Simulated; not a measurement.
# Simulated STM of V(110)-(rectangular two-atom cell)-P, hollow site, part 3 of 3

Wanted: filled- and empty-state images of V(110)-(rectangular two-atom cell)-P, hollow site.

Plane-wave DFT, LDA, built-in PAW (the session's first sound run).

So far, work function, upper face (eV): step 2 (relaxing the slab) 5.56.

## Step 3: Band densities for the images (continued)

Level of this step: plane-wave DFT, LDA, built-in PAW; Tersoff-Hamann images.

Projected DOS per atom over height of the atomic layer and energy from the Fermi level. Layers: V2 V2 V2 V2 P from below.

Ten even steps from '0' (0.04 states/eV) to '9' (3.06 states/eV), each cell a mean:
```
68640
97550
64460
52240
41120
31130
52241
53342
95562
74541
67531
34442
22332
43322
24421
14322
12223
01124
00012
00013
00000
00000
```
Columns: height of the atomic layer (Å) from 8.5 to 16.1 (not evenly spaced); rows upwards: energy from the Fermi level (eV) from -4.97 to 2.59.

Band density in the ca plane at fractional y = 0.000, with atoms of V and P within 0.2 Å of it.

Ten steps, logarithmic in the rise over the least value, from '0' (0.00 Å⁻³) to '9' (0.63 Å⁻³), each cell a mean:
```
35898532222236874332112224432100000000000000
34564322222223542232222334321000000000000000
33332222233333322233332222211000000000000000
33332222454333322334653322110000000000000000
33322235786443323457986421100000000000000000
33322236897543323468997431100000000000000000
33322223675433322345775321100000000000000000
33332222343333322233442222210000000000000000
33443222233333432233222233321000000000000000
34676422222224762332212234432100000000000000
46898532222247874432112214542100000000000000
```
Columns run along c (16.0 Å, from fractional 0.29 to 0.91 of the cell), rows up along a (4.3 Å). Atoms in or near the plane, at fractional coordinates: V at (0.33, 0.00), V at (0.42, 0.50), V at (0.49, 0.00), V at (0.58, 0.50), P at (0.63, 0.00).

Band density in the ca plane at fractional y = 0.000, with atoms of V and P within 0.2 Å of it.

Values in units of 1e-1 Å⁻³, 6 rows by 16 columns, each cell a mean:
```
2.1 6.0 0.8 0.5 1.0 4.5 0.7 0.3 0.4 0.8 0.2 0.0 0.0 0.0 0.0 0.0
0.7 0.8 0.4 0.9 0.7 0.8 0.5 0.9 0.3 0.3 0.1 0.0 0.0 0.0 0.0 0.0
0.6 0.5 1.2 7.0 1.0 0.6 1.3 8.7 1.5 0.1 0.0 0.0 0.0 0.0 0.0 0.0
0.6 0.5 0.8 4.5 0.9 0.6 1.0 5.5 1.0 0.1 0.0 0.0 0.0 0.0 0.0 0.0
0.8 1.2 0.5 0.7 0.6 1.1 0.5 0.6 0.4 0.4 0.1 0.0 0.0 0.0 0.0 0.0
3.1 9.3 1.0 0.5 1.6 6.9 0.9 0.3 0.3 0.9 0.2 0.0 0.0 0.0 0.0 0.0
```
Columns run along c (16.0 Å, from fractional 0.29 to 0.91 of the cell), rows up along a (4.3 Å). Atoms in or near the plane, at fractional coordinates: V at (0.33, 0.00), V at (0.42, 0.50), V at (0.49, 0.00), V at (0.58, 0.50), P at (0.63, 0.00).

Band density in the ca plane at fractional y = 0.000, with atoms of V and P within 0.2 Å of it.

Values in Å⁻³, 6 rows by 16 columns, each cell a mean:
```
0.3 0.9 0.1 0.1 0.2 0.8 0.1 0.1 0.1 0.2 0.0 0.0 0.0 0.0 0.0 0.0
0.1 0.1 0.1 0.2 0.1 0.1 0.1 0.1 0.1 0.1 0.0 0.0 0.0 0.0 0.0 0.0
0.1 0.1 0.2 1.2 0.2 0.1 0.2 1.3 0.2 0.0 0.0 0.0 0.0 0.0 0.0 0.0
0.1 0.1 0.2 0.8 0.2 0.1 0.2 0.8 0.2 0.0 0.0 0.0 0.0 0.0 0.0 0.0
0.1 0.2 0.1 0.1 0.1 0.2 0.1 0.1 0.1 0.1 0.0 0.0 0.0 0.0 0.0 0.0
0.4 1.3 0.2 0.1 0.3 1.2 0.1 0.1 0.1 0.2 0.0 0.0 0.0 0.0 0.0 0.0
```
Columns run along c (16.0 Å, from fractional 0.29 to 0.91 of the cell), rows up along a (4.3 Å). Atoms in or near the plane, at fractional coordinates: V at (0.33, 0.00), V at (0.42, 0.50), V at (0.49, 0.00), V at (0.58, 0.50), P at (0.63, 0.00).

By hand: a state at energy E under a flat barrier decays with κ = 0.512 √(barrier in eV) Å⁻¹. For the window at +0.3 V the mean barrier is 5.57 − (+0.15) = 5.42 eV, so κ = 1.19 Å⁻¹ for states at the zone centre; the fit gives 1.25 Å⁻¹. It is larger, as for states with momentum along the surface, which decay faster.

Over the biases and setpoints the corrugation runs from 0.20 to 0.85 Å.

## Step 4: The same run with other settings

A run with a changed input: it repeats the earlier run that gave the images with kpoints.mp_grid.grid from [14, 20, 1] to [4, 5, 1]; its output block differs too.

Contents of input.yaml:

```yaml
crystal:
  lattice:
    - [4.2709249584, 0.0, 0.0]
    - [0.0, 3.02, 0.0]
    - [0.0, 0.0, 25.6248922313]
  atoms:
    - { symbol: V, position: [0.0, 0.0, 0.3317087121] }
    - { symbol: V, position: [0.5, 0.5, 0.3317087121] }
    - { symbol: V, position: [0.0, 0.5, 0.4150441837] }
    - { symbol: V, position: [0.5, 0.0, 0.4150441837] }
    - { symbol: V, position: [-0.0001413132, 0.0, 0.4895273476] }
    - { symbol: V, position: [0.499809014, 0.5, 0.4926170431] }
    - { symbol: V, position: [-0.000221277, 0.5, 0.5622760497] }
    - { symbol: V, position: [0.4997762795, 0.0, 0.5762107076] }
    - { symbol: P, position: [0.9997217003, 0.0, 0.6288524658] }
kpoints:
  mp_grid: { grid: [4, 5, 1] }
hamiltonian:
  xc: lda
scf:
  occupations: { method: fermi_dirac, width: 0.05 }
  convergence: { dr2_threshold: 1.0e-09 }
  n_extra_bands: 20
efield:
  axis: 3
  dipole_correction: true
  ramp_position: 0.97
  ramp_width: 0.06
output:
  band_densities: [{ e_range: [-1.0, 0] }, { e_range: [0, 1.0] }]
  write_potential: true
  write_density: true
  volumetric_format: npy
```

Command:

```bash
dft run input.yaml --threads 2 --pin off --max-ram 3072MiB --backend cpu --events-out ev --progress --plain --runs-dir out
```

Numbers of over 12 decimals in the logs are rounded to 6 here.

The log of the run:

```text
[...]
Crystal: 9 atoms, lattice volume = 330.515 Å³
Basis set: ecut = 420 eV, 6377 PW (Γ)
Bands: 75, of which v1, the nominal top of the filled ones, is band 55 counted from 1 (54 counted from 0)
Symmetry: 2 space group operations
[...]
k-points: 9 of 20 (time reversal used)
[...]
SCF iter   1: F=—  HF=-23606.645912 eV  |F-HF|=—  |Δ(HF+E_count)|=         —  Δρ=1.01e-2  dr2=1.79e0  ethr=1.77e-3  p=-0.037 e·Å  D=-2.02e-2 V/Å  ΔV_dip=0.52 eV  dr2_dipole=9.85e-2  V_vac-E_F(+/−)=5.64/5.13 eV  ⟨swp⟩=8.6  Hψ=3146  notcnv=0  defer=9
[...]
SCF iter  12: F=-23606.568707 eV  HF=-23606.568707 eV  |F-HF|=3.64e-12  |Δ(HF+E_count)|=   1.25e-9  Δρ=1.71e-7  dr2=2.79e-10  ethr=1.00e-12  p=-0.036 e·Å  D=-1.97e-2 V/Å  ΔV_dip=0.51 eV  dr2_dipole=1.85e-12  V_vac-E_F(+/−)=5.57/5.06 eV  ⟨swp⟩=10.6  Hψ=2492  notcnv=0
SCF 1 converged in 12 iterations: F = -23606.568707 eV  dr2 = 2.79e-10
[...]
SCF converged after 12 iterations
Free energy (F): -23606.568707 eV
[...]
Internal energy: -23606.471143 eV  (E = F + TS)
E sigma→0 (E₀):  -23606.519925 eV
Entropy (-TS):   -0.097564 eV (-10.840 meV/atom)
Fermi energy:    2.463734 eV
Dipole field:    D = -0.019725 V/Å  (p = -0.036029 e·Å, saw-weighted, corrected)
Work function:   Φ+ = 5.5650 eV   Φ− = 5.0596 eV
[...]
--- Band table (eV; the first three rows and the last of 9) ---
  k-point 0: bands = [... 51 lower, 2.4570, 2.7485, 2.7704, 2.8614, 3.0007, 3.3576, 3.5293, 3.7652, ... 16 higher]
  k-point 1: bands = [... 51 lower, 2.0836, 2.1068, 2.4478, 2.6154, 2.7930, 3.1076, 3.2395, 3.4491, ... 16 higher]
  k-point 2: bands = [... 51 lower, 1.7218, 1.8748, 2.0565, 2.1144, 2.3945, 2.6823, 2.8399, 2.8625, ... 16 higher]
  k-point 8: bands = [... 51 lower, 1.8856, 2.1464, 2.3330, 2.4286, 2.5432, 3.0274, 3.2962, 3.3621, ... 16 higher]
--- Band densities, each state counted as filled ---
  window                                       electrons  max residual (eV)  cut levels
  e_range: [-1, 0]                             15.500000             3.9e-6           0
  e_range: [0, 1]                               9.300000             4.1e-4           0
```

It took 14 s on 2 threads of Intel Xeon Platinum 8488C (Sapphire Rapids), shared host; peak memory 0.73 GiB; 26 s of CPU time.

```tsv
quantity	this run	earlier run	difference
work function, upper face (eV)	5.565	5.573	-0.0081
work function, lower face (eV)	5.060	5.105	-0.046
dipole along the normal (e·Å)	-0.03603	-0.03334	-0.0027
decay constant at -1 V (Å⁻¹)	1.292	1.309	-0.017
corrugation at -1 V, setpoint from 3 Å (Å)	0.6790	0.7407	-0.062
decay constant at +1 V (Å⁻¹)	1.230	1.210	0.020
corrugation at +1 V, setpoint from 3 Å (Å)	0.7572	0.7294	0.028
```

What moves beyond 0.01 in its unit (for the dipole 0.5 % and 5e-5 e·Å, for corrugations under 0.1 Å a tenth of their size): dipole along the normal (-0.00269 e·Å), corrugation at -1 V, setpoint from 3 Å (-0.0617 Å), work function, lower face (-0.0458 eV), corrugation at +1 V, setpoint from 3 Å (+0.0278 Å) and decay constant at +1 V (+0.0201 Å⁻¹), among others.

The change shows in the results, which are not taken further.

## Step 5: The same run with other settings: scf.convergence.dr2_threshold = 1e-08

Another changed input: it repeats the earlier run that gave the images with scf.convergence.dr2_threshold from 1e-09 to 1e-08; its output block differs too.

input.yaml: that of step 4 with these lines changed.

```diff
@@ -16,3 +16,3 @@
 kpoints:
-  mp_grid: { grid: [4, 5, 1] }
+  mp_grid: { grid: [14, 20, 1] }
 hamiltonian:
@@ -21,3 +21,3 @@
   occupations: { method: fermi_dirac, width: 0.05 }
-  convergence: { dr2_threshold: 1.0e-09 }
+  convergence: { dr2_threshold: 1.0e-08 }
   n_extra_bands: 20
```

The log of the run:

```text
[...]
Crystal: 9 atoms, lattice volume = 330.515 Å³
Basis set: ecut = 420 eV, 6377 PW (Γ)
Bands: 75, of which v1, the nominal top of the filled ones, is band 55 counted from 1 (54 counted from 0)
Symmetry: 2 space group operations
[...]
k-points: 88 of 280 (time reversal used)
[...]
SCF iter   1: F=—  HF=-23606.645423 eV  |F-HF|=—  |Δ(HF+E_count)|=         —  Δρ=1.01e-2  dr2=2.26e0  ethr=1.77e-3  p=-0.037 e·Å  D=-2.02e-2 V/Å  ΔV_dip=0.52 eV  dr2_dipole=4.64e-1  V_vac-E_F(+/−)=5.66/5.15 eV  ⟨swp⟩=8.8  Hψ=31527  notcnv=0  defer=114
[...]
SCF iter  10: F=-23606.583275 eV  HF=-23606.583275 eV  |F-HF|=4.30e-9  |Δ(HF+E_count)|=   1.16e-8  Δρ=9.83e-7  dr2=5.52e-9  ethr=9.17e-12  p=-0.033 e·Å  D=-1.83e-2 V/Å  ΔV_dip=0.47 eV  dr2_dipole=9.08e-10  V_vac-E_F(+/−)=5.57/5.11 eV  ⟨swp⟩=2.0  Hψ=11713  notcnv=0
SCF 1 converged in 10 iterations: F = -23606.583275 eV  dr2 = 5.52e-9
[...]
SCF converged after 10 iterations
Free energy (F): -23606.583275 eV
[...]
Internal energy: -23606.485562 eV  (E = F + TS)
E sigma→0 (E₀):  -23606.534418 eV
Entropy (-TS):   -0.097713 eV (-10.857 meV/atom)
Fermi energy:    2.435254 eV
Dipole field:    D = -0.018227 V/Å  (p = -0.033292 e·Å, saw-weighted, corrected)
Work function:   Φ+ = 5.5728 eV   Φ− = 5.1057 eV
[...]
--- Band table (eV; the first three rows and the last of 88) ---
  k-point 0: bands = [... 51 lower, 2.4465, 2.7326, 2.7665, 2.8462, 2.9797, 3.3523, 3.5235, 3.7601, ... 16 higher]
  k-point 1: bands = [... 51 lower, 2.4399, 2.6280, 2.8017, 2.8294, 2.9842, 3.2251, 3.5678, 3.7181, ... 16 higher]
  k-point 2: bands = [... 51 lower, 2.3729, 2.4735, 2.7806, 2.7914, 2.8538, 3.1967, 3.4412, 3.7639, ... 16 higher]
  k-point 87: bands = [... 51 lower, 2.1632, 2.1815, 2.5176, 2.5945, 2.8008, 3.3909, 3.9001, 3.9273, ... 16 higher]
--- Band densities, each state counted as filled ---
  window                                       electrons  max residual (eV)  cut levels
  e_range: [-1, 0]                             15.900000             1.4e-5           0
  e_range: [0, 1]                               8.807143             3.7e-4           0
```

It took 1.9 min on 2 threads; peak memory 2.3 GiB; 3.8 min of CPU time.

This step gave:

```
work function, lower face      : 5.106 eV
dipole along the normal        : -0.03329 e·Å
step between the vacuum levels : 0.4671 eV
```

Tip height over the top atom over a1 and a2. Constant current at the density 1.207e-04 e/Å^3, sample bias -1 V.

Ten even steps from '_' (2.51 Å) to '@' (3.25 Å):
```
@@@@@@@@@@%%%%####**++====--::::::--====++**####%%%%@@@@@@@@
@@@@@@@@@@%%%%####**++==----::::::----==++**####%%%%@@@@@@@@
@@@@@@@@@@%%%%##****++==----::::::----==++****##%%%%@@@@@@@@
@@@@@@@@%%%%####**++++==--::::::::::--==++++**####%%%%@@@@@@
@@@@@@%%%%%%####**++====--::::::::::--====++**####%%%%%%@@@@
@@%%%%%%%%####****++==--::::......::::--==++****####%%%%%%%%
%%%%%%%%####****++====--::..........::--====++**######%%%%%%
%%%%%%######****++==--::::....__....::::--==++****######%%%%
%%%%######****++++==--::....______....::--==++++****######%%
##########****++==----::..__________..::----==++****########
########****++++==--::::..__________..::::--==++++****######
########****++++==--::::..__________..::::--==++++****######
########****++++==--::::..__________..::::--==++++****######
##########****++==----::..__________..::----==++****########
%%%%######****++++==--::....______....::--==++++****######%%
%%%%%%######****++==--::::....__....::::--==++****######%%%%
%%%%%%%%####****++====--::..........::--====++**######%%%%%%
@@%%%%%%%%####****++==--::::......::::--==++****####%%%%%%%%
@@@@@@%%%%%%####**++====--::::::::::--====++**####%%%%%%@@@@
@@@@@@@@%%%%####**++++==--::::::::::--==++++**####%%%%@@@@@@
@@@@@@@@@@%%%%##****++==----::::::----==++****##%%%%@@@@@@@@
@@@@@@@@@@%%%%####**++==----::::::----==++**####%%%%@@@@@@@@
@@@@@@@@@@%%%%####**++====--::::::--====++**####%%%%@@@@@@@@
@@@@@@@@@@%%%%####**++====----::----====++**####%%%%@@@@@@@@
```
Columns: a1 from 0 to 0.967; rows upwards: a2 from 0 to 0.958.

Tip height over the top atom over a1 and a2. Constant current at the density 1.423e-04 e/Å^3, sample bias +1 V.

Ten even steps from '0' (2.51 Å) to '9' (3.24 Å):
```
999998876654322222345667889999
999998876554322222345567889999
999998876544322122345567889999
999988776543321112334567788999
999988776543221112234567788999
999888766543211111234566788899
998887765443211011234456778889
888887665432210001223456678888
888877665432110001123456677888
888877655432100000123455677888
888777655432100000123455677788
888777654432100000123445677788
888777655432100000123455677788
888877655432100000123455677888
888877665432110001123456677888
888887665432210001223456678888
998887765443211011234456778889
999888766543211111234566788899
999988776543221112234567788999
999988776543321112334567788999
999998876544322122345567889999
999998876554322222345567889999
999998876654322222345667889999
999998876654322222345667889999
```
Columns: a1 from 0 to 0.967; rows upwards: a2 from 0 to 0.958.

```tsv
quantity	this run	earlier run	difference
work function, upper face (eV)	5.573	5.573	-2.9e-4
work function, lower face (eV)	5.106	5.105	3.2e-4
dipole along the normal (e·Å)	-0.03329	-0.03334	4.4e-5
decay constant at -1 V (Å⁻¹)	1.309	1.309	5.2e-6
corrugation at -1 V, setpoint from 3 Å (Å)	0.7407	0.7407	9.5e-7
decay constant at +1 V (Å⁻¹)	1.210	1.210	2.6e-6
corrugation at +1 V, setpoint from 3 Å (Å)	0.7294	0.7294	3.4e-6
```

Nothing in the table moves by 0.01 in its unit (for the dipole 0.5 % and 5e-5 e·Å). The run took 10 SCF cycles against 11.

## Step 6: Outcome

- work function: 5.57 eV
- filled states, sample bias -0.3 V, setpoint the mean density at 3 Å: corrugation 0.66 Å, highest over P
- filled states, sample bias -0.3 V, setpoint the mean density at 5 Å: corrugation 0.20 Å, highest over P
- filled states, sample bias -1 V, setpoint the mean density at 3 Å: corrugation 0.74 Å, highest over P
- filled states, sample bias -1 V, setpoint the mean density at 5 Å: corrugation 0.24 Å, highest over P
- filled states, sample bias -2 V, setpoint the mean density at 3 Å: corrugation 0.85 Å, highest over P
- filled states, sample bias -2 V, setpoint the mean density at 5 Å: corrugation 0.28 Å, highest over P
- empty states, sample bias +0.3 V, setpoint the mean density at 3 Å: corrugation 0.65 Å, highest over P
- empty states, sample bias +0.3 V, setpoint the mean density at 5 Å: corrugation 0.23 Å, highest over P
- empty states, sample bias +1 V, setpoint the mean density at 3 Å: corrugation 0.73 Å, highest over P
- empty states, sample bias +1 V, setpoint the mean density at 5 Å: corrugation 0.23 Å, highest over P
- empty states, sample bias +2 V, setpoint the mean density at 3 Å: corrugation 0.74 Å, highest over P
- empty states, sample bias +2 V, setpoint the mean density at 5 Å: corrugation 0.23 Å, highest over P

The bright spots lie over P in the filled states and over P in the empty states, with corrugations from 0.20 to 0.85 Å. Between 3 and 5 Å the density falls as exp(−2κz) with κ from 1.17 to 1.36 Å⁻¹, so the current drops by a factor of 10 to 15 per ångström. The Tersoff-Hamann model takes an s-wave tip and leaves out forces between tip and sample. The in-plane cell was held at the value typed in, not relaxed. The main runs have no spin polarisation; a magnetic state could lie lower and would change these results.

[Logs are printed without paths, hosts, clocks, repeated set-up lines and the standing remarks that a program may print on its own settings, such as how far it seeks lower states.]

[Hosts, paths, dates, database ids (printed as entryN), source tags and the programs' standing remarks are cut or masked in the printed files.]
